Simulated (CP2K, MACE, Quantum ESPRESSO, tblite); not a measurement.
# Bulk modulus two ways: fluorite-type ZrO2, displaced supercell (96 atoms), MACE MP-0b3 medium

The cell holds 96 atoms (32 Zr and 64 O). Recipe: fluorite-type ZrO2 (a = 5.07 Å), 2 x 2 x 2 conventional cells; every coordinate displaced by a Gaussian of 0.09 Å.

Calculated with MACE MP-0b3 medium: MACE MP-0b3 medium, trained on PBE(+U) plane-wave data, no dispersion term. The cell is scaled evenly by ±3 % in volume, with fractional positions held.

| volume (Å³/atom) | energy less the middle row's (meV/atom) | pressure (GPa) |
| --- | --- | --- |
| 10.535 | 48.064 | 28.497 |
| 10.860 | 0.000 | 19.005 |
| 11.186 | -30.099 | 10.795 |

**Question.** Find the bulk modulus at the middle volume from the pressures and from the energies, and check the printed pressure against the slope of the energy (1 meV/Å³ = 0.16022 GPa).

**Working.**

The step is h = 0.3258 Å³. From pressures: B = −V dP/dV = 10.860 × (28.497 − (10.795)) / (2 × 0.3258) = 295 GPa.

From energies: B = V d²E/dV² = 10.860 × (48.064 + (-30.099)) / 0.3258² = 1838 meV/Å³ = 294 GPa.

Slope: P = −dE/dV = −(-30.099 − (48.064)) / (2 × 0.3258) = 120 meV/Å³ = 19.22 GPa, against 19.00 GPa printed.

The two moduli agree within 0 %.

A central difference over ±3 % overstates P by about B(1 + B′)(0.03)²/6, some 0.22 GPa for B′ = 4.

Limits: three points, a static cell at zero temperature, the cell shape held; the modulus is that at 19.0 GPa, not at zero pressure.

Measured cost of the runs behind these results (MACE, single point, ZrO2, 96 atoms): 3 runs, 7.1 to 7.4 s each, on 1 thread of Intel Xeon Platinum 8559C (Emerald Rapids), shared host.

[Hosts, paths, dates, database ids (printed as entryN), source tags and the programs' standing remarks are cut or masked in the printed files.]

[This study's Quantum ESPRESSO runs used version 7.5.]
